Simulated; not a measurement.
# Li2Te2Pt (built on the sites of a database entry of Rb2Te2Pt), mode at Γ of 33.2i cm⁻¹, pattern of space group no. 12: energy from the parent against largest atomic shift, fitted and tested on a withheld row

System: Li2Te2Pt (built on the sites of a database entry of Rb2Te2Pt), mode at Γ of 33.2i cm⁻¹, pattern of space group no. 12, 2 Li, 2 Te and 1 Pt in the cell. Cell as run: a = 5.878, b = 5.878, c = 5.878 Å, angles 142.2, 103.0, 89.1°, 5 atoms. From the study “What Li2Te2Pt (built on the sites of a database entry of Rb2Te2Pt) distorts into”.

Method: DFT PBEsol, scalar-relativistic, plane waves, PAW. Settings shared by all rows: cutoff 420 eV, Methfessel-Paxton occupations, smearing width 0.2 eV. Each path keeps the symmetry of its pattern, so a lower phase may lie along a pattern not tried. Spin-orbit coupling is left out, which can matter for the heavy elements here. The starting cell was built on a prototype and not taken from a measurement, so the phase need not exist.

Computed values, one withheld:

| largest atomic shift (Å) | energy from the parent (meV/atom) |
| --- | --- |
| 0 | 0.00 |
| 0.04 | -0.05 |
| 0.08 | -0.19 |
| 0.14 | -0.53 |
| 0.22 | -1.08 |
| 0.32 | -1.43 |
| 0.45 | ? |
| 0.6 | 8.69 |

Choose a law, fit it, and give the withheld energy from the parent (largest atomic shift = 0.45 Å).

**Law.** Measured from the parent, where it is zero, the energy is expanded in even powers of the amplitude, as for a mode whose two signs are alike. In symbols, E = c2 u² + c4 u⁴ + c6 u⁶, with energy from the parent in meV/atom.

**Fit.** Least squares on 6 rows gives c2 = -30.0421, c4 = 159.675 and c6 = -25.4782.

| largest atomic shift (Å) | computed | fit | computed − fit |
| --- | --- | --- | --- |
| 0.04 | -0.05 | -0.048 | -0.002 |
| 0.08 | -0.19 | -0.186 | -0.004 |
| 0.14 | -0.53 | -0.528 | -0.002 |
| 0.22 | -1.08 | -1.083 | 0.003 |
| 0.32 | -1.43 | -1.429 | -0.001 |
| 0.6 | 8.69 | 8.690 | 0.000 |

The quadratic term is negative, so the parent is unstable along this mode; the fit's minimum lies at u = 0.31 Å, 1.44 meV/atom down.

**Prediction.** At largest atomic shift = 0.45 Å the law predicts 0.253 meV/atom. The computed value is 0.26 meV/atom, within one unit of its last digit of the prediction. The row lies between fitted rows, so this is an interpolation. The miss is of the size of the rounding of the printed values.

Measured cost of this study's runs, whether or not they are used above (PBEsol, Li2Te2Pt, 5 atoms, cutoff 420 eV), all on 8 threads of Arm Neoverse V2, shared host:

| run | k-mesh | runs | wall time |
| --- | --- | --- | --- |
| SCF | 6×6×6 | 1 | 1.1 s |
| cell relaxation | 8×8×8 | 1 | 21 s |
| cell relaxation | 10×10×10 | 2 | 17 to 45 s each |
| cell relaxation | 12×12×12 | 2 | 40 s to 2.9 min each |
| DFPT phonons | 12×12×12 | 1 | 4.2 min |
| SCF | 12×12×12 | 16 | 6.9 to 15 s each |
| DFPT phonons | 10×10×10 | 1 | 5.7 min |

[Hosts, paths, dates, database ids (printed as entryN), source tags and the programs' standing remarks are cut or masked in the printed files.]
